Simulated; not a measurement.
# ZrPbO3 (model cell, started as cubic perovskite with Zr in the octahedra): following an unstable mode, part 3 of 3

Aim: this structure of ZrPbO3 (model cell, started as cubic perovskite with Zr in the octahedra) is to be tested for unstable modes, and one is followed downhill.

DFT PBEsol, scalar-relativistic, plane waves, PAW; PAW set soft_1.

So far. Step 5 (Energy along the mode, all amplitudes (two of the runs …): The lowest of the steps tried is at 0.45 Å, 38.5 meV/atom below the parent; the bottom of the well need not coincide with a step. Step 7 (The new phase in its own primitive cell): The largest force component left is 0.32 meV/Å and the pressure is -0.003 GPa, within the tolerances set. The cell now holds 13.95 Å³/atom. The relaxed cell has a, b, c = 5.826, 8.157, 5.870 Å (conventional setting).

### 8. Modes of the new phase, k-mesh 8×8×8

A relaxed structure may still be a saddle point, so its zone-centre modes are computed. The response to a homogeneous field gives the Born charges and the dielectric tensor.

Input file input.yaml:

```yaml
crystal:
  lattice:
    - [-2.9128207747, 4.0785880004, 2.9351040505]
    - [2.9128207747, -4.0785880004, 2.9351040505]
    - [2.9128207747, 4.0785880004, -2.9351040505]
  atoms:
    - { symbol: Pb, position: [0.767794818, 0.017794818, 0.75] }
    - { symbol: Pb, position: [0.232205182, 0.982205182, 0.25] }
    - { symbol: Zr, position: [0.5, 0.5, 0.0] }
    - { symbol: Zr, position: [0.0, 0.5, 0.5] }
    - { symbol: O, position: [0.6725361005, 0.4225361005, 0.25] }
    - { symbol: O, position: [0.3274638995, 0.5774638995, 0.75] }
    - { symbol: O, position: [0.7959589949, 0.0, 0.2959589949] }
    - { symbol: O, position: [0.2040410051, 0.0, 0.7040410051] }
    - { symbol: O, position: [0.2040410051, 0.5, 0.2040410051] }
    - { symbol: O, position: [0.7959589949, 0.5, 0.7959589949] }
kpoints:
  mp_grid: { grid: [8, 8, 8] }
hamiltonian:
  xc: pbesol
  pseudopotentials: { kind: paw, paw: { folder: soft_1 }, xc_functional: pbe }
scf:
  occupations: { method: fixed }
output:
  eigenvalues: true
phonons:
  method: dfpt
  dielectric: true
  rigid_motions: translations
```

The run is started by

```bash
dft run input.yaml --threads 8 --pin off --max-ram 16384MiB --backend cpu --events-out ev --progress --plain --runs-dir out
```

Numbers of over 12 decimals in the logs are rounded to 6 here.

Log:

```text
[...]
Crystal: 10 atoms, lattice volume = 139.478 Å³
Basis set: ecut = 420 eV, 2725 PW (Γ), exchange–correlation on 80×80×80 points (8 copies of the dense FFT grid, shifted against one another)
Bands: 54, of which v1, the nominal top of the filled ones, is band 44 counted from 1 (43 counted from 0)
Symmetry: 8 space group operations
k-points: 260 of 512 (irreducible under 1 space group operation, time reversal used)
[...]
SCF iter   1: F=—  HF=-35148.503506 eV  |F-HF|=—  |Δ(HF+E_count)|=         —  Δρ=5.14e-2  dr2=6.01e0  ethr=3.10e-3  ⟨swp⟩=5.0  Hψ=46067  notcnv=0  defer=1858
[...]
SCF iter  12: F=-35146.606611 eV  HF=-35146.606611 eV  |F-HF|=0.00e0  |Δ(HF+E_count)|=  1.46e-11  Δρ=6.52e-8  dr2=5.45e-12  ethr=1.00e-12  ⟨swp⟩=14.0  Hψ=91641  notcnv=0
SCF 1 converged in 12 iterations: F = -35146.606611 eV  dr2 = 5.45e-12
[...]
NSCF: frozen V_eff on 4 k-points
DFPT response loops at Γ: preconditioner auto → Resta (q_TF=auto, 2.527 Å⁻¹)  ε∞=5.4 (no band partly filled); β = 1.00, the filter's whole step (`scf.mixing.beta` (0.50) is not read by the response loops at its default; to damp them type it under 1.00, their step now; it binds the ground state too); Broyden in place of MSR1
── the response to a field inside a basis, on 8×8×8 k-points: an SCF that follows is theirs, and a resumed run solves both again ──
Bands: 45, of which v1, the nominal top of the filled ones, is band 44 counted from 1 (43 counted from 0)
k-points: 94 of 512
[...]
Eigensolver: Dense (94 Hₖ)
SCF iter   1: F=—  HF=-35146.455659 eV  |F-HF|=—  |Δ(HF+E_count)|=         —  Δρ=4.89e-4  dr2=8.67e-5  ethr=1.00e-1
[...]
SCF iter   5: F=-35146.455780 eV  HF=-35146.455780 eV  |F-HF|=9.39e-10  |Δ(HF+E_count)|=   1.37e-7  Δρ=1.71e-6  dr2=3.34e-9  ethr=1.75e-10
SCF 1 converged in 5 iterations: F = -35146.455780 eV  dr2 = 3.34e-9
[...]
SCF converged after 12 iterations
Free energy (F): -35146.606611 eV
[...]
Internal energy: -35146.606611 eV  (E = F + TS)
E sigma→0 (E₀):  -35146.606611 eV
Fermi energy:    10.339589 eV
[...]
--- Band table (eV; the first three rows and the last of 260) ---
  k-point 0: bands = [... 40 lower, 9.4714, 9.4875, 9.5558, 9.6988, 13.3829, 13.6297, 13.6613, 15.9659, ... 6 higher]
  k-point 1: bands = [... 40 lower, 9.4419, 9.4570, 9.5697, 9.7750, 13.5462, 13.7787, 13.7821, 15.6718, ... 6 higher]
  k-point 2: bands = [... 40 lower, 9.2685, 9.4058, 9.6075, 9.8247, 13.9187, 14.0666, 14.0826, 14.7996, ... 6 higher]
  k-point 259: bands = [... 40 lower, 9.1445, 9.2383, 9.4506, 10.2102, 12.3919, 13.4408, 14.9404, 15.0286, ... 6 higher]
--- Phonons (Γ-DFPT): 12 representative perturbations + reference, on 260 of 512 k-points (Σ response iterations 47) ---
  k mesh reduced under 1 symmetry operation, with k and −k counted as one. Each operation leaves every solved perturbation unchanged. A smaller set is not considered because the run solves the response to a homogeneous field
  ASR residual: 3.156e-5 → 0.000e0 eV/Å²; symmetrization residual: 7.241e-6 eV/Å²
  ASR residual per site (eV/Å²): 2.53e-5 2.53e-5 1.86e-5 1.86e-5 3.16e-5 3.16e-5 1.70e-5 1.70e-5 1.70e-5 1.70e-5
  Γ frequencies (cm⁻¹): -58.39 0.00 0.00 0.00 44.72 66.64 67.99 73.37 84.74 99.95 135.59 159.32 167.61 170.64 175.85 214.74 248.35 265.67 273.27 287.13 297.55 302.13 306.28 337.72 459.44 466.32 493.70 532.20 533.76 766.89
  ε∞ (high-frequency dielectric tensor):
        6.522624     0.000000     0.000000
        0.000000     6.637059     0.000000
        0.000000     0.000000     6.664087
  softest optical mode at Γ: -58.39 cm⁻¹; the repairs (sum rule, projections) moved no ω² at Γ by more than (2.06 cm⁻¹)²
  Born effective charges Z* (e; rows j = field, columns β = displacement):
    site 0:
         3.71477   -0.00000    0.00000
        -0.00000    3.23700    0.00000
         0.00000    0.00000    3.88594
    site 1:
         3.71477   -0.00000    0.00000
        -0.00000    3.23700    0.00000
         0.00000    0.00000    3.88594
    site 2:
         5.69609   -0.00000    0.00000
        -0.00000    6.34324    0.42664
         0.00000    0.27188    5.95540
    site 3:
         5.69609   -0.00000    0.00000
        -0.00000    6.34324   -0.42664
         0.00000   -0.27188    5.95540
    site 4:
        -2.16565   -0.00000    0.00000
        -0.00000   -4.73617    0.00000
         0.00000    0.00000   -2.71913
    site 5:
        -2.16565   -0.00000    0.00000
        -0.00000   -4.73617    0.00000
         0.00000    0.00000   -2.71913
    site 6:
        -3.62261    0.00000   -0.94367
         0.00000   -2.42203    0.00000
        -1.04068   -0.00000   -3.56111
    site 7:
        -3.62261   -0.00000   -0.94367
         0.00000   -2.42203    0.00000
        -1.04068   -0.00000   -3.56111
    site 8:
        -3.62261    0.00000    0.94367
        -0.00000   -2.42203    0.00000
         1.04068   -0.00000   -3.56111
    site 9:
        -3.62261   -0.00000    0.94367
        -0.00000   -2.42203    0.00000
         1.04068    0.00000   -3.56111
  Z* charge neutrality: 2.144e-2 e pre-enforcement
  solved inside a basis spanned on kpoints, on 8×8×8 k-points, its susceptibility summed on 12×14×12: ε∞ is read to err by 2.6e-2, Z* by 2.6e-2 e (field_mesh: kpoints solves on kpoints); Z* is corrected for what the basis lacks
  optical modes at Γ without the LO–TO term, one row a degenerate level:
      ω (cm⁻¹)  modes    IR ((D/Å)²/amu)
        -58.39      1            35.7144
         44.72      1             0.0000
         66.64      1            31.5028
         67.99      1             0.0000
         73.37      1             0.0000
         84.74      1            21.4299
         99.95      1             0.0000
[...]
optical modes at Γ + LO–TO along q̂ = [1.0000, 0.0000, 0.0000]:
      ω (cm⁻¹)  modes    IR ((D/Å)²/amu)
[...]
optical modes at Γ + LO–TO along q̂ = [0.0000, 1.0000, 0.0000]:
      ω (cm⁻¹)  modes    IR ((D/Å)²/amu)
[...]
optical modes at Γ + LO–TO along q̂ = [0.0000, 0.0000, 1.0000]:
      ω (cm⁻¹)  modes    IR ((D/Å)²/amu)
[...]
287.13      1             5.7689
        287.23      1             1.0873
        302.13      1             0.0000
        306.28      1             0.0000
        337.72      1             0.0000
        380.89      1            17.6667
        459.44      1            36.0880
        466.32      1            37.7953
        532.20      1             0.0000
        533.76      1             0.0000
        638.90      1           102.7077
        766.89      1             0.0000
```

Wall time 9.4 min (8 threads of Arm Neoverse V2, shared host); peak memory 7.5 GiB; 71 min of CPU time.

Numbers from this step:

```
sum-rule residual before enforcement                    : 3.16e-5 eV/Å²
miss of the charge sum rule                             : 0.02144 e
estimated error of the dielectric tensor                : 0.02587
estimated error of the Born charges                     : 0.02648 e
point group                                             : mmm
highest optical mode at the zone centre (no LO-TO term) : 766.9 cm⁻¹
lowest optical zone-centre mode                         : -58.39 cm⁻¹
mean high-frequency dielectric constant                 : 6.608
largest Born charge (third of the trace)                : 5.998 e
top of the zone-centre spectrum with the field          : 766.9 cm⁻¹
```

Without the LO-TO term. Patterns of degenerate modes are one choice out of their space. The modes at Γ (shares of kinetic energy by element, %) (negative means imaginary):

| mode | frequency (cm⁻¹) | symmetry | Pb % | Zr % | O % |
| --- | --- | --- | --- | --- | --- |
| 1 | -58.4 | B3u | 31 | 9 | 59 |
| 2 | 0.0 | acoustic | 60 | 26 | 14 |
| 3 | 0.0 | acoustic | 60 | 26 | 14 |
| 4 | 0.0 | acoustic | 60 | 26 | 14 |
| 5 | 44.7 | B2g | 93 | 0 | 7 |
| 6 | 66.6 | B1u | 35 | 16 | 48 |
| 7 | 68.0 | B3g | 99 | 0 | 1 |
| 8 | 73.4 | Ag | 99 | 0 | 1 |
| 9 | 84.7 | B2u | 37 | 21 | 42 |
| 10 | 100.0 | B1g | 0 | 0 | 100 |
| 11 | 135.6 | B2g | 5 | 0 | 95 |
| 12 | 159.3 | B3u | 0 | 1 | 99 |
| 13 | 167.6 | B2u | 2 | 54 | 44 |
| 14 | 170.6 | B3u | 9 | 60 | 31 |
| 15 | 175.8 | B1u | 5 | 60 | 35 |
| 16 | 214.7 | Au | 0 | 1 | 99 |
| 17 | 248.3 | Ag | 0 | 0 | 100 |
| 18 | 265.7 | B1u | 0 | 25 | 75 |
| 19 | 273.3 | Au | 0 | 99 | 1 |
| 20 | 287.1 | B2u | 1 | 97 | 2 |
| 21 | 297.6 | B1u | 0 | 70 | 30 |
| 22 | 302.1 | B3g | 1 | 0 | 99 |
| 23 | 306.3 | B2g | 2 | 0 | 98 |
| 24 | 337.7 | Ag | 1 | 0 | 99 |
| 25 | 459.4 | B2u | 0 | 2 | 98 |
| 26 | 466.3 | B3u | 0 | 3 | 97 |
| 27 | 493.7 | B1u | 0 | 2 | 98 |
| 28 | 532.2 | B3g | 0 | 0 | 100 |
| 29 | 533.8 | B1g | 0 | 0 | 100 |
| 30 | 766.9 | B3g | 0 | 0 | 100 |

Displacements in mode 1 (-58.4 cm⁻¹), the largest set to 1:
```
Pb1 -0.27  0.00  0.00
Pb2 -0.27  0.00  0.00
Zr3  0.22  0.00  0.00
Zr4  0.22  0.00  0.00
O5   1.00  0.00  0.00
O6   1.00  0.00  0.00
O7   0.60  0.00 -0.12
O8   0.60  0.00 -0.12
O9   0.60  0.00  0.12
O10  0.60  0.00  0.12
```

Displacements in mode 30 (766.9 cm⁻¹), the largest set to 1:
```
Pb1  0.00  0.00  0.00
Pb2  0.00  0.00  0.00
Zr3  0.00  0.00  0.00
Zr4  0.00  0.00  0.00
O5   0.00 -1.00  0.00
O6   0.00  1.00  0.00
O7  -0.70  0.00 -0.67
O8   0.70  0.00  0.67
O9  -0.70  0.00  0.67
O10  0.70  0.00 -0.67
```

Optical modes at the zone centre, without and with the macroscopic field of the longitudinal modes; each column is sorted by frequency, so a row need not hold one and the same mode. Modes with and without the field, by row:

| rank among optical modes | no field (cm⁻¹) | q along (1, 0, 0) (cm⁻¹) | q along (0, 1, 0) (cm⁻¹) | q along (0, 0, 1) (cm⁻¹) |
| --- | --- | --- | --- | --- |
| 1 | -58.4 | 44.7 | -58.4 | -58.4 |
| 2 | 44.7 | 66.6 | 44.7 | 44.7 |
| 3 | 66.6 | 68 | 66.6 | 68 |
| 4 | 68 | 73.4 | 68 | 73.4 |
| 5 | 73.4 | 84.7 | 73.4 | 84.7 |
| 6 | 84.7 | 98.1 | 100 | 100 |
| 7 | 100 | 100 | 110.1 | 115.4 |
| 8 | 135.6 | 135.6 | 135.6 | 135.6 |
| 9 | 159.3 | 160.9 | 159.3 | 159.3 |
| 10 | 167.6 | 167.6 | 170.6 | 167.6 |
| 11 | 170.6 | 175.8 | 175.8 | 170.6 |
| 12 | 175.8 | 214.7 | 214.7 | 214.7 |
| 13 | 214.7 | 248.3 | 248.3 | 248.3 |
| 14 | 248.3 | 265.7 | 265.7 | 263.1 |
| 15 | 265.7 | 273.3 | 273.3 | 273.3 |
| 16 | 273.3 | 287.1 | 274.9 | 287.1 |
| 17 | 287.1 | 297.6 | 297.6 | 287.2 |
| 18 | 297.6 | 302.1 | 302.1 | 302.1 |
| 19 | 302.1 | 306.3 | 306.3 | 306.3 |
| 20 | 306.3 | 335.7 | 337.7 | 337.7 |
| 21 | 337.7 | 337.7 | 359.3 | 380.9 |
| 22 | 459.4 | 459.4 | 466.3 | 459.4 |
| 23 | 466.3 | 493.7 | 493.7 | 466.3 |
| 24 | 493.7 | 532.2 | 532.2 | 532.2 |
| 25 | 532.2 | 533.8 | 533.8 | 533.8 |
| 26 | 533.8 | 622.3 | 625.7 | 638.9 |
| 27 | 766.9 | 766.9 | 766.9 | 766.9 |

Born charge (rows field, columns displacement) (e), principal values of the symmetric part by kind of site:

| atom | atoms with these values | low | middle | high | mean |
| --- | --- | --- | --- | --- | --- |
| Pb1 | 2 | 3.24 | 3.71 | 3.89 | 3.61 |
| Zr3 | 2 | 5.70 | 5.75 | 6.55 | 6.00 |
| O5 | 2 | -4.74 | -2.72 | -2.17 | -3.21 |
| O7 | 4 | -4.58 | -2.60 | -2.42 | -3.20 |

In full for O5:

```
-2.17  0.00  0.00
 0.00 -4.74  0.00
 0.00  0.00 -2.72
```

High-frequency dielectric tensor:

```
6.52 0.00 0.00
0.00 6.64 0.00
0.00 0.00 6.66
```

Transverse modes; imaginary modes are left out. Lines of the infrared spectrum (strongest = 100):

| position (cm⁻¹) | relative intensity |
| --- | --- |
| 45 | 0.0 |
| 67 | 54 |
| 68 | 0.0 |
| 73 | 0.0 |
| 85 | 37 |
| 100 | 0.0 |
| 136 | 0.0 |
| 159 | 9.2 |
| 168 | 100 |
| 171 | 60 |
| 176 | 87 |
| 215 | 0.0 |
| 248 | 0.0 |
| 266 | 2.2 |
| 273 | 0.0 |
| 287 | 10 |
| 298 | 8.8 |
| 302 | 0.0 |
| 306 | 0.0 |
| 338 | 0.0 |
| 459 | 62 |
| 466 | 65 |
| 494 | 58 |
| 532 | 0.0 |
| 534 | 0.0 |
| 767 | 0.0 |

Before it was imposed, the acoustic sum rule was missed by 3.2e-5 eV/Å² and the charge sum rule by 0.021 e. Small misses are needed for a sound result but don't prove that mesh and cutoff are converged. The lowest optical mode is imaginary, 58.4i cm⁻¹, so the energy falls along it.

### 9. What came out

```
unstable mode of the parent                                                      : q = (-0.5, -0.5, -0.5), 182i cm⁻¹
depth at the lowest point sampled                                                : 38.5 meV/atom
largest atomic shift at that point                                               : 0.45 Å
space group reached (within 0.01 Å)                                              : Imma
energy gained over the parent (first relaxation, on the mesh of the frozen mode) : 46.3 meV/atom
volume per atom, phase reached                                                   : 13.9 Å³
gap on the k-mesh, phase reached                                                 : 2.05 eV
lowest optical zone-centre mode, phase reached                                   : -58.4 cm⁻¹
highest optical mode at the zone centre (no LO-TO term), phase reached           : 767 cm⁻¹
```

Along this mode the structure falls into Imma, 46.3 meV/atom below the parent. At the parent's cell the well is 38.54 meV/atom deep on the steps tried, with its lowest point at a shift of 0.45 Å. Relaxing atoms and cell changes the gain by +7.79 meV/atom against the lowest step (energies at zero smearing). The new phase still has an imaginary mode at the zone centre of its cell, so it is a saddle point on the way to a lower structure. Of the 4 patterns followed to their end from this parent, this one reaches the lowest energy. Each path keeps the symmetry of its pattern, so a lower phase may lie along a pattern not tried. The q mesh stands for a supercell only 8.3 Å across, so branches between the solved wavevectors are rough. Spin-orbit coupling is left out, which can matter for the heavy elements here. The PAW files were made for PBE and serve the other functionals too. The starting cell was built on a prototype and not taken from a measurement, so the phase need not exist.

[Logs are printed without paths, hosts, clocks, repeated set-up lines and the standing remarks that a program may print on its own settings, such as how far it seeks lower states.]

[Hosts, paths, dates, database ids (printed as entryN), source tags and the programs' standing remarks are cut or masked in the printed files.]
